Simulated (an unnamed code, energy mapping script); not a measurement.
# VS in a distorted zinc-blende structure: energy mapping under PBE+U (1.06 eV), part 2 of 3

Wanted: the magnetic order of VS in a distorted zinc-blende structure, its couplings and an estimate of its ordering temperature, by PBE+U (1.06 eV).

PBE with U = 1.06 eV on V d, ortho-atomic projectors; plane waves, U on orthogonalised atomic orbitals unless named otherwise, collinear spin, no spin–orbit coupling.

So far. Step 4 (Run 1 (parallel; cell A, 4 atoms)): The run ends ferromagnetic.

## (5) Order 2: compensated +−, cell A of 4 atoms

This order reverses 2 of the 4 neighbours at 3.73 Å, 4 of the 8 neighbours at 4.02 Å and 4 of the 4 neighbours at 5.28 Å, counted for an average magnetic atom.

Input file input.yaml:

```yaml
crystal:
  lattice:
    - [-2.639190453, 2.640361663, 0.0]
    - [-2.639190453, 0.0, -3.031390373]
    - [-5.278380906, -2.640361663, 3.031390373]
  atoms:
    - { symbol: V, position: [0.0, 0.0, 0.0], spin: 2.0 }
    - { symbol: V, position: [0.5, 0.5, 0.5], spin: -2.0 }
    - { symbol: S, position: [0.375, 0.375, 0.875] }
    - { symbol: S, position: [0.875, 0.875, 0.375] }
magnetization:
  spin_polarized: true
kpoints:
  mp_grid: { grid: [10, 9, 5] }
hamiltonian:
  xc: pbe
  hubbard:
    sites:
      - { species: V, l: d, u_eff: 1.06 }
      - { site: 0, l: d, u_eff: 1.06, starting_ns: [{ spin: up, occupation_matrix: v1_major }, { spin: down, occupation_matrix: v1_minor }] }
      - { site: 1, l: d, u_eff: 1.06, starting_ns: [{ spin: up, occupation_matrix: v1_minor }, { spin: down, occupation_matrix: v1_major }] }
    projectors: ortho-atomic
    occupation_matrices:
      v1_major:
        matrix:
          - [0.896, 0.0, 0.0, 0.0, 0.0]
          - [0.0, 0.476, 0.0, 0.0, 0.0]
          - [0.0, 0.0, 0.475, 0.0, 0.0]
          - [0.0, 0.0, 0.0, 0.915, 0.0]
          - [0.0, 0.0, 0.0, 0.0, 0.632]
      v1_minor:
        matrix:
          - [0.043, 0.0, 0.0, 0.0, 0.0]
          - [0.0, 0.113, 0.0, 0.0, 0.0]
          - [0.0, 0.0, 0.113, 0.0, 0.0]
          - [0.0, 0.0, 0.0, 0.037, 0.0]
          - [0.0, 0.0, 0.0, 0.0, 0.085]
scf:
  occupations: { method: fermi_dirac, width: 0.05 }
output:
  eigenvalues: true
  write_density: true
  write_potential: true
  elf: true
  volumetric_format: npy
```

Launch:

```bash
$ dft run input.yaml --threads 4 --pin off --max-ram 8192MiB --backend cpu --events-out ev --progress --plain --runs-dir out
```

Numbers of over 12 decimals in the logs are rounded to 6 here.

Log:

```text
[...]
Crystal: 4 atoms, lattice volume = 84.496 Å³
Basis set: ecut = 420 eV, 1649 PW (Γ)
Bands: 26, of which v1, the nominal top of the filled ones, is band 19 counted from 1 (18 counted from 0)
Symmetry: 1 space group operations
[...]
k-points: 226 of 450 (time reversal used)
[...]
Starting moments: Σ|m| = 4 μB on 2 of 4 sites
Starting magnetic order: antiferromagnet; a translation exchanges its spin sublattices: spin-degenerate at every k-point
[...]
the translation (0.5, 0.5, 0.5) carries every atom to within crystal.symmetry.tolerance of an atom of its element with the starting moment reversed, but both spin channels are solved: the dense FFT box has an odd point count along it
SCF iter   1: F=—  HF=-7630.127167 eV  |F-HF|=—  |Δ(HF+E_count)|=         —  Δρ=5.33e-2 (↑5.33e-2 ↓5.33e-2)  dr2=7.73e0  dr2_m=7.81e-1  M=0.000 μB ∫|m|=5.678 μB  β_m=1.00  ethr=3.10e-3  ⟨swp⟩=5.1  Hψ=46084  notcnv=0
[...]
SCF iter  15: F=—  HF=-7629.524479 eV  |F-HF|=—  |Δ(HF+E_count)|=   1.14e-4  Δρ=3.07e-4 (↑3.05e-4 ↓3.07e-4)  dr2=4.23e-7  dr2_m=7.24e-5  M=-0.000 μB ∫|m|=5.481 μB  β_m=0.30  ethr=2.80e-8  ⟨swp⟩=2.0  Hψ=18101  notcnv=0  defer=332
[...]
spin-set hold released at iteration 15 (site moments' squared step at or under half its running peak, from the soft ceiling on): the magnetisation degrees of freedom join the quasi-Newton model from the next iteration; the mixer history was flushed
SCF iter  16: F=—  HF=-7629.524553 eV  |F-HF|=—  |Δ(HF+E_count)|=   7.33e-5  Δρ=2.70e-4 (↑2.70e-4 ↓2.70e-4)  dr2=1.25e-6  dr2_m=5.59e-5  M=-0.000 μB ∫|m|=5.478 μB  β_m=0.45  ethr=1.11e-9  ⟨swp⟩=2.0  Hψ=20393  notcnv=0  defer=332
[...]
SCF iter  22: F=-7629.524707 eV  HF=-7629.524707 eV  |F-HF|=3.75e-9  |Δ(HF+E_count)|=   3.17e-8  Δρ=1.62e-6 (↑1.57e-6 ↓1.62e-6)  dr2=3.55e-9  dr2_m=9.53e-10  M=-0.000 μB ∫|m|=5.464 μB  ethr=2.63e-10  ⟨swp⟩=1.6  Hψ=35054  notcnv=0
SCF 1 converged in 22 iterations: F = -7629.524707 eV  dr2 = 3.55e-9
[...]
SCF converged after 22 iterations
Magnetization: -0.0001 μB (18.9999 up, 19.0001 down)
Absolute magnetization: 5.4639 μB (∫|ρ↑−ρ↓|, with the PAW one-centre terms)
[...]
Per-site moments (μB) at R_I (Å): [(2.086504, 0.991849), (-2.086576, 0.991849), (-0.059251, 0.991849), (0.059255, 0.991849)]
Free energy (F): -7629.524707 eV
[...]
Internal energy: -7629.499024 eV  (E = F + TS)
E sigma→0 (E₀):  -7629.511866 eV
Entropy (-TS):   -0.025683 eV (-6.421 meV/atom)
Fermi energy:    8.302960 eV
[...]
--- Specified on-site occupations, and those of the state reported ---
  electrons in the specified blocks: 7.5700 specified, 7.5913 found
[...]
--- Band table (eV; the first three rows and the last of 452) ---
  k-point 0 ↑: bands = [... 15 lower, 4.8422, 6.8527, 7.1553, 8.7453, 9.6519, 9.8294, 9.9224, 10.2510, ... 3 higher]
  k-point 1 ↑: bands = [... 15 lower, 4.8314, 6.8326, 7.1185, 8.8674, 9.5154, 9.8206, 10.1447, 10.5444, ... 3 higher]
  k-point 2 ↑: bands = [... 15 lower, 4.8105, 6.8006, 7.0611, 9.0596, 9.4646, 9.8013, 10.3360, 10.9362, ... 3 higher]
  k-point 225 ↓: bands = [... 15 lower, 4.5852, 7.0926, 7.3506, 7.8386, 8.3073, 8.9143, 9.8810, 10.1451, ... 3 higher]
Occupation matrices written to <dir>
```

The job ended after 59 s (4 threads of Arm Neoverse V1, shared host; peak memory 1.1 GiB).

Spin moment in the sphere by atom:

```tsv
atom	spin moment in the sphere (μB)
V1	2.09
V2	-2.09
S3	-0.06
S4	0.06
```

The run ends antiferromagnetic, 54.16 meV a magnetic atom above the parallel order of its cell (energies taken at zero occupation width, not the printed F).

Spin density in the ac plane at fractional y = 0.000, with atoms of V within 0.2 Å of it.

Ten even steps from '0' (0.0 e/Å³) to '9' (2.7 e/Å³), each cell a mean:
```
76310000000025
33210000000012
00000000000000
00000000000000
00000000000000
00000000000000
00000000000000
00000000000000
00000000000000
00000000000000
00000000000000
00000000000000
00000000000000
00000000000000
00000000000000
00000000000000
00000000000000
00000000000000
00000000000000
00000000000000
00000000000000
21000000000122
64100000000136
96200000000137
```
Columns run along a (3.7 Å), rows up along c (6.6 Å). Atoms in or near the plane, at fractional coordinates: V at (0.00, 0.00).

ELF in the ac plane at fractional y = 0.000, with atoms of V within 0.2 Å of it. It is the smooth field of the valence electrons, not physical close to the nuclei.

Values, 24 rows by 14 columns, each cell a mean:
```
0.73 0.75 0.70 0.37 0.15 0.25 0.45 0.52 0.47 0.31 0.16 0.30 0.63 0.75
0.71 0.71 0.64 0.36 0.18 0.27 0.47 0.56 0.54 0.43 0.25 0.20 0.44 0.65
0.39 0.40 0.35 0.22 0.18 0.28 0.45 0.53 0.54 0.49 0.35 0.20 0.20 0.31
0.11 0.10 0.11 0.12 0.16 0.25 0.38 0.45 0.48 0.45 0.37 0.24 0.16 0.12
0.08 0.06 0.07 0.10 0.14 0.20 0.28 0.33 0.36 0.35 0.31 0.23 0.16 0.12
0.11 0.10 0.10 0.11 0.12 0.13 0.15 0.18 0.20 0.20 0.18 0.15 0.13 0.12
0.11 0.12 0.13 0.12 0.11 0.09 0.09 0.09 0.09 0.09 0.09 0.09 0.09 0.09
0.09 0.12 0.13 0.12 0.10 0.08 0.07 0.06 0.06 0.06 0.06 0.06 0.06 0.07
0.10 0.11 0.12 0.12 0.11 0.10 0.10 0.10 0.11 0.11 0.11 0.11 0.10 0.10
0.17 0.14 0.12 0.11 0.12 0.15 0.19 0.25 0.30 0.34 0.35 0.33 0.28 0.23
0.35 0.22 0.14 0.11 0.13 0.20 0.34 0.47 0.59 0.64 0.66 0.64 0.59 0.50
0.56 0.36 0.19 0.10 0.12 0.23 0.45 0.62 0.74 0.80 0.82 0.81 0.78 0.71
0.74 0.56 0.30 0.12 0.10 0.22 0.49 0.70 0.82 0.85 0.86 0.85 0.85 0.83
0.80 0.67 0.41 0.14 0.09 0.18 0.47 0.70 0.82 0.84 0.80 0.77 0.81 0.84
0.80 0.72 0.50 0.19 0.08 0.13 0.37 0.64 0.78 0.80 0.72 0.60 0.65 0.77
0.79 0.73 0.54 0.23 0.08 0.08 0.25 0.53 0.73 0.78 0.74 0.64 0.65 0.74
0.80 0.72 0.54 0.25 0.08 0.05 0.15 0.38 0.63 0.77 0.81 0.80 0.80 0.81
0.80 0.69 0.50 0.23 0.09 0.04 0.07 0.21 0.46 0.66 0.78 0.85 0.86 0.86
0.66 0.55 0.39 0.20 0.08 0.04 0.05 0.11 0.26 0.45 0.59 0.69 0.73 0.73
0.26 0.25 0.21 0.14 0.09 0.06 0.05 0.08 0.13 0.20 0.24 0.26 0.26 0.26
0.24 0.20 0.15 0.12 0.10 0.09 0.09 0.09 0.11 0.13 0.15 0.20 0.23 0.24
0.59 0.52 0.31 0.13 0.12 0.15 0.17 0.16 0.13 0.12 0.18 0.42 0.57 0.59
0.74 0.74 0.56 0.20 0.12 0.19 0.28 0.28 0.21 0.13 0.18 0.53 0.73 0.74
0.69 0.74 0.65 0.28 0.13 0.22 0.37 0.41 0.32 0.17 0.14 0.45 0.71 0.73
```
Columns run along a (3.7 Å), rows up along c (6.6 Å). Atoms in or near the plane, at fractional coordinates: V at (0.00, 0.00).

## (6) The same order with other settings

The input is changed once more, to see how this run answers a poor choice.

input.yaml, as its differences from that of step 5:

```diff
@@ -15,3 +15,3 @@
 hamiltonian:
-  xc: pbe
+  xcs: pbe
   hubbard:
@@ -39,7 +39,4 @@
   occupations: { method: fermi_dirac, width: 0.05 }
+  max_iter: 60
 output:
   eigenvalues: true
-  write_density: true
-  write_potential: true
-  elf: true
-  volumetric_format: npy
```

Log:

```text
Error: YAML parse error: error: line 16 column 3: unknown field `xcs`, expected one of xc, dispersion, noncollinear_xc, pseudopotentials, hubbard, deformation_potential_offset, integrals
  --> <input>:16:3
   |
14 |   mp_grid: { grid: [10, 9, 5] }
15 | hamiltonian:
16 |   xcs: pbe
   |   ^ unknown field `xcs`, expected one of xc, dispersion, noncollinear_xc, pseudopotentials, hubbard, deformation_potential_offset, integrals
17 |   hubbard:
18 |     sites:
   |
```

Wall time 0.02 s (4 threads); peak memory 0.021 GiB.

The program refused the input before any cycle.

The program's message: “Error: YAML parse error: error: line 16 column 3: unknown field `xcs`, expected one of xc, dispersion, noncollinear_xc, pseudopotentials, hubbard, deformation_potential_offset, integrals”

A key was misspelt on purpose.

## (7) Order 3: parallel, cell B of 4 atoms

A new cell needs its own zero of energy.

This run holds the same structure in another cell (b 4.019 → 3.733 Å, c 6.635 → 6.063 Å, α 79.8 → 90.0°, β 73.7 → 90.0°, γ 62.3 → 90.0°).

Input file input.yaml:

```yaml
crystal:
  lattice:
    - [2.639190453, 2.640361663, 0.0]
    - [2.639190453, -2.640361663, 0.0]
    - [0.0, 0.0, -6.062780746]
  atoms:
    - { symbol: V, position: [0.5, 0.5, 0.5], spin: 2.0 }
    - { symbol: V, position: [0.0, 0.0, 0.0], spin: 2.0 }
    - { symbol: S, position: [0.0, 0.5, 0.25] }
    - { symbol: S, position: [0.5, 0.0, 0.75] }
magnetization:
  spin_polarized: true
kpoints:
  mp_grid: { grid: [9, 9, 5] }
hamiltonian:
  xc: pbe
  hubbard:
    sites:
      - { species: V, l: d, u_eff: 1.06 }
      - { site: 0, l: d, u_eff: 1.06, starting_ns: [{ spin: up, occupation_matrix: v1_major }, { spin: down, occupation_matrix: v1_minor }] }
      - { site: 1, l: d, u_eff: 1.06, starting_ns: [{ spin: up, occupation_matrix: v1_major }, { spin: down, occupation_matrix: v1_minor }] }
    projectors: ortho-atomic
    occupation_matrices:
      v1_major:
        matrix:
          - [0.896, 0.0, 0.0, 0.0, 0.0]
          - [0.0, 0.476, 0.0, 0.0, 0.0]
          - [0.0, 0.0, 0.475, 0.0, 0.0]
          - [0.0, 0.0, 0.0, 0.915, 0.0]
          - [0.0, 0.0, 0.0, 0.0, 0.632]
      v1_minor:
        matrix:
          - [0.043, 0.0, 0.0, 0.0, 0.0]
          - [0.0, 0.113, 0.0, 0.0, 0.0]
          - [0.0, 0.0, 0.113, 0.0, 0.0]
          - [0.0, 0.0, 0.0, 0.037, 0.0]
          - [0.0, 0.0, 0.0, 0.0, 0.085]
scf:
  occupations: { method: fermi_dirac, width: 0.05 }
output:
  eigenvalues: true
```

Log:

```text
[...]
Crystal: 4 atoms, lattice volume = 84.496 Å³
Basis set: ecut = 420 eV, 1669 PW (Γ)
Bands: 26, of which v1, the nominal top of the filled ones, is band 19 counted from 1 (18 counted from 0)
Symmetry: 8 space group operations
[...]
k-points: 75 of 405 (time reversal used)
[...]
Starting moments: Σ|m| = 4 μB on 2 of 4 sites
[...]
k-point 0 ↑: bands = [... 15 lower, 4.8762, 6.5169, 6.6418, 7.1270, 7.2625, 7.5576, 8.4751, 8.4768, ... 8 higher]
  k-point 1 ↑: bands = [... 15 lower, 4.7883, 6.3741, 6.5825, 7.2895, 7.5282, 7.5783, 8.6889, 8.6910, ... 8 higher]
  k-point 2 ↑: bands = [... 15 lower, 4.5898, 6.3294, 6.4401, 7.3614, 7.4525, 8.4361, 9.2457, 9.2481, ... 8 higher]
  k-point 74 ↓: bands = [... 15 lower, 4.5161, 8.8692, 8.8909, 10.1531, 10.2023, 10.8777, 10.9914, 11.4138, ... 8 higher]
Occupation matrices written to <dir>
[key lines of the parts left out:]
SCF converged after 14 iterations
Magnetization: 5.9876 μB (21.9938 up, 16.0062 down)
Free energy (F): -7629.632753 eV
Fermi energy:    8.658391 eV
```

Wall time 19 s (4 threads); peak memory 0.6 GiB; 70 s of CPU time.

The run ends ferromagnetic. For each magnetic atom its energy differs from the parallel run of the first cell by -0.23 meV, an error that one common reference would have brought in.

## (8) Run 4 (compensated +−; cell B, 4 atoms)

This order reverses 0 of the 4 neighbours at 3.73 Å, 8 of the 8 neighbours at 4.02 Å and 0 of the 4 neighbours at 5.28 Å, counted for an average magnetic atom.

input.yaml, as its differences from that of step 7:

```diff
@@ -7,3 +7,3 @@
     - { symbol: V, position: [0.5, 0.5, 0.5], spin: 2.0 }
-    - { symbol: V, position: [0.0, 0.0, 0.0], spin: 2.0 }
+    - { symbol: V, position: [0.0, 0.0, 0.0], spin: -2.0 }
     - { symbol: S, position: [0.0, 0.5, 0.25] }
@@ -20,3 +20,3 @@
       - { site: 0, l: d, u_eff: 1.06, starting_ns: [{ spin: up, occupation_matrix: v1_major }, { spin: down, occupation_matrix: v1_minor }] }
-      - { site: 1, l: d, u_eff: 1.06, starting_ns: [{ spin: up, occupation_matrix: v1_major }, { spin: down, occupation_matrix: v1_minor }] }
+      - { site: 1, l: d, u_eff: 1.06, starting_ns: [{ spin: up, occupation_matrix: v1_minor }, { spin: down, occupation_matrix: v1_major }] }
     projectors: ortho-atomic
```

Log:

```text
[...]
Crystal: 4 atoms, lattice volume = 84.496 Å³
Basis set: ecut = 420 eV, 1669 PW (Γ)
Bands: 26, of which v1, the nominal top of the filled ones, is band 19 counted from 1 (18 counted from 0)
Symmetry: 4 space group operations
[...]
k-points: 75 of 405 (time reversal used)
[...]
Starting moments: Σ|m| = 4 μB on 2 of 4 sites
[...]
k-point 0 ↑: bands = [... 15 lower, 5.0045, 6.7998, 7.1909, 7.3692, 9.1513, 9.1523, 9.5182, 10.1980, ... 3 higher]
  k-point 1 ↑: bands = [... 15 lower, 4.9507, 6.7041, 7.1925, 7.5662, 9.3012, 9.3026, 9.7160, 10.4206, ... 3 higher]
  k-point 2 ↑: bands = [... 15 lower, 4.8461, 6.6132, 7.1951, 7.8141, 9.6165, 9.6177, 10.1180, 10.7013, ... 3 higher]
  k-point 74 ↓: bands = [... 15 lower, 4.3034, 7.3181, 7.5262, 7.5489, 7.9085, 8.2826, 9.8259, 9.8343, ... 3 higher]
Occupation matrices written to <dir>
[key lines of the parts left out:]
SCF converged after 21 iterations
Magnetization: 0.0000 μB (19.0000 up, 19.0000 down)
Free energy (F): -7629.458173 eV
Fermi energy:    8.210137 eV
```

Elapsed: 19 s, on 4 threads; peak memory 0.57 GiB.

The run ends antiferromagnetic, 86.59 meV a magnetic atom above the parallel order of its cell (energies taken at zero occupation width, not the printed F).

## (9) Order 5: parallel, cell C of 4 atoms

A new cell needs its own zero of energy.

This run holds the same structure in another cell (a 3.733 → 4.020 Å, b 3.733 → 4.020 Å, c 6.063 → 5.278 Å, γ 90.0 → 97.9°).

Input file input.yaml:

```yaml
crystal:
  lattice:
    - [0.0, 2.640361663, 3.031390373]
    - [0.0, 2.640361663, -3.031390373]
    - [-5.278380906, 0.0, 0.0]
  atoms:
    - { symbol: V, position: [0.0, 0.0, 0.0], spin: 2.0 }
    - { symbol: V, position: [0.5, 0.5, 0.5], spin: 2.0 }
    - { symbol: S, position: [0.5, 0.0, 0.75] }
    - { symbol: S, position: [0.0, 0.5, 0.25] }
magnetization:
  spin_polarized: true
kpoints:
  mp_grid: { grid: [8, 8, 6] }
hamiltonian:
  xc: pbe
  hubbard:
    sites:
      - { species: V, l: d, u_eff: 1.06 }
      - { site: 0, l: d, u_eff: 1.06, starting_ns: [{ spin: up, occupation_matrix: v1_major }, { spin: down, occupation_matrix: v1_minor }] }
      - { site: 1, l: d, u_eff: 1.06, starting_ns: [{ spin: up, occupation_matrix: v1_major }, { spin: down, occupation_matrix: v1_minor }] }
    projectors: ortho-atomic
    occupation_matrices:
      v1_major:
        matrix:
          - [0.896, 0.0, 0.0, 0.0, 0.0]
          - [0.0, 0.476, 0.0, 0.0, 0.0]
          - [0.0, 0.0, 0.475, 0.0, 0.0]
          - [0.0, 0.0, 0.0, 0.915, 0.0]
          - [0.0, 0.0, 0.0, 0.0, 0.632]
      v1_minor:
        matrix:
          - [0.043, 0.0, 0.0, 0.0, 0.0]
          - [0.0, 0.113, 0.0, 0.0, 0.0]
          - [0.0, 0.0, 0.113, 0.0, 0.0]
          - [0.0, 0.0, 0.0, 0.037, 0.0]
          - [0.0, 0.0, 0.0, 0.0, 0.085]
scf:
  occupations: { method: fermi_dirac, width: 0.05 }
output:
  eigenvalues: true
```

Log:

```text
[...]
Crystal: 4 atoms, lattice volume = 84.496 Å³
Basis set: ecut = 420 eV, 1647 PW (Γ)
Bands: 26, of which v1, the nominal top of the filled ones, is band 19 counted from 1 (18 counted from 0)
Symmetry: 8 space group operations
[...]
k-points: 84 of 384 (time reversal used)
[...]
Starting moments: Σ|m| = 4 μB on 2 of 4 sites
[...]
k-point 0 ↑: bands = [... 15 lower, 4.3489, 6.6441, 7.0494, 7.1559, 7.2626, 7.8831, 8.3407, 8.7070, ... 8 higher]
  k-point 1 ↑: bands = [... 15 lower, 4.3501, 6.6847, 6.7975, 7.2106, 7.2963, 8.2600, 8.4047, 8.9114, ... 8 higher]
  k-point 2 ↑: bands = [... 15 lower, 4.3239, 6.7069, 6.7795, 7.0895, 7.2183, 8.6735, 9.0982, 9.3805, ... 8 higher]
  k-point 83 ↓: bands = [... 15 lower, 4.6342, 8.9947, 8.9947, 9.7462, 9.7462, 10.9284, 10.9284, 11.0558, ... 8 higher]
Occupation matrices written to <dir>
[key lines of the parts left out:]
SCF converged after 14 iterations
Magnetization: 5.9889 μB (21.9944 up, 16.0056 down)
Free energy (F): -7629.632610 eV
Fermi energy:    8.651717 eV
```

Run time: 20 s. Hardware: 4 threads; peak memory 0.63 GiB.

The run ends ferromagnetic. For each magnetic atom its energy differs from the parallel run of the first cell by -0.19 meV, an error that one common reference would have brought in.

## (10) Compensated +− start in cell C (4 atoms)

This order reverses 4 of the 4 neighbours at 3.73 Å, 4 of the 8 neighbours at 4.02 Å and 0 of the 4 neighbours at 5.28 Å, counted for an average magnetic atom.

input.yaml, as its differences from that of step 9:

```diff
@@ -7,3 +7,3 @@
     - { symbol: V, position: [0.0, 0.0, 0.0], spin: 2.0 }
-    - { symbol: V, position: [0.5, 0.5, 0.5], spin: 2.0 }
+    - { symbol: V, position: [0.5, 0.5, 0.5], spin: -2.0 }
     - { symbol: S, position: [0.5, 0.0, 0.75] }
@@ -20,3 +20,3 @@
       - { site: 0, l: d, u_eff: 1.06, starting_ns: [{ spin: up, occupation_matrix: v1_major }, { spin: down, occupation_matrix: v1_minor }] }
-      - { site: 1, l: d, u_eff: 1.06, starting_ns: [{ spin: up, occupation_matrix: v1_major }, { spin: down, occupation_matrix: v1_minor }] }
+      - { site: 1, l: d, u_eff: 1.06, starting_ns: [{ spin: up, occupation_matrix: v1_minor }, { spin: down, occupation_matrix: v1_major }] }
     projectors: ortho-atomic
```

Log:

```text
[...]
Crystal: 4 atoms, lattice volume = 84.496 Å³
Basis set: ecut = 420 eV, 1647 PW (Γ)
Bands: 26, of which v1, the nominal top of the filled ones, is band 19 counted from 1 (18 counted from 0)
Symmetry: 4 space group operations
[...]
k-points: 84 of 384 (time reversal used)
[...]
Starting moments: Σ|m| = 4 μB on 2 of 4 sites
[...]
k-point 0 ↑: bands = [... 15 lower, 4.5199, 6.8522, 7.2290, 7.7686, 9.1091, 9.3602, 9.8571, 10.2769, ... 3 higher]
  k-point 1 ↑: bands = [... 15 lower, 4.5354, 6.8608, 7.0414, 8.1344, 9.1311, 9.4879, 10.0499, 10.3778, ... 3 higher]
  k-point 2 ↑: bands = [... 15 lower, 4.5601, 6.8772, 6.8913, 8.6132, 9.2685, 9.6640, 10.2262, 10.6902, ... 3 higher]
  k-point 83 ↓: bands = [... 15 lower, 4.4986, 7.1888, 7.2715, 7.5279, 7.6196, 8.1508, 9.8730, 9.9155, ... 3 higher]
Occupation matrices written to <dir>
[key lines of the parts left out:]
SCF converged after 16 iterations
Magnetization: 0.0000 μB (19.0000 up, 19.0000 down)
Free energy (F): -7629.456983 eV
Fermi energy:    8.243634 eV
```

Elapsed: 16 s, on 4 threads; peak memory 0.6 GiB.

The run ends antiferromagnetic, 87.73 meV a magnetic atom above the parallel order of its cell (energies taken at zero occupation width, not the printed F).

(Continued in part 3 of 3.)

[Logs and program files are shortened in this print: banners, set-up blocks, solver, clock and traceback lines can be left out without a mark of their own.]

[Logs are printed without paths, hosts, clocks, repeated set-up lines and the standing remarks that a program may print on its own settings, such as how far it seeks lower states.]

[Hosts, paths, dates, database ids (printed as entryN), source tags and the programs' standing remarks are cut or masked in the printed files.]

[Where a cell is said to come from a database of computed structures, the database is the Materials Project.]
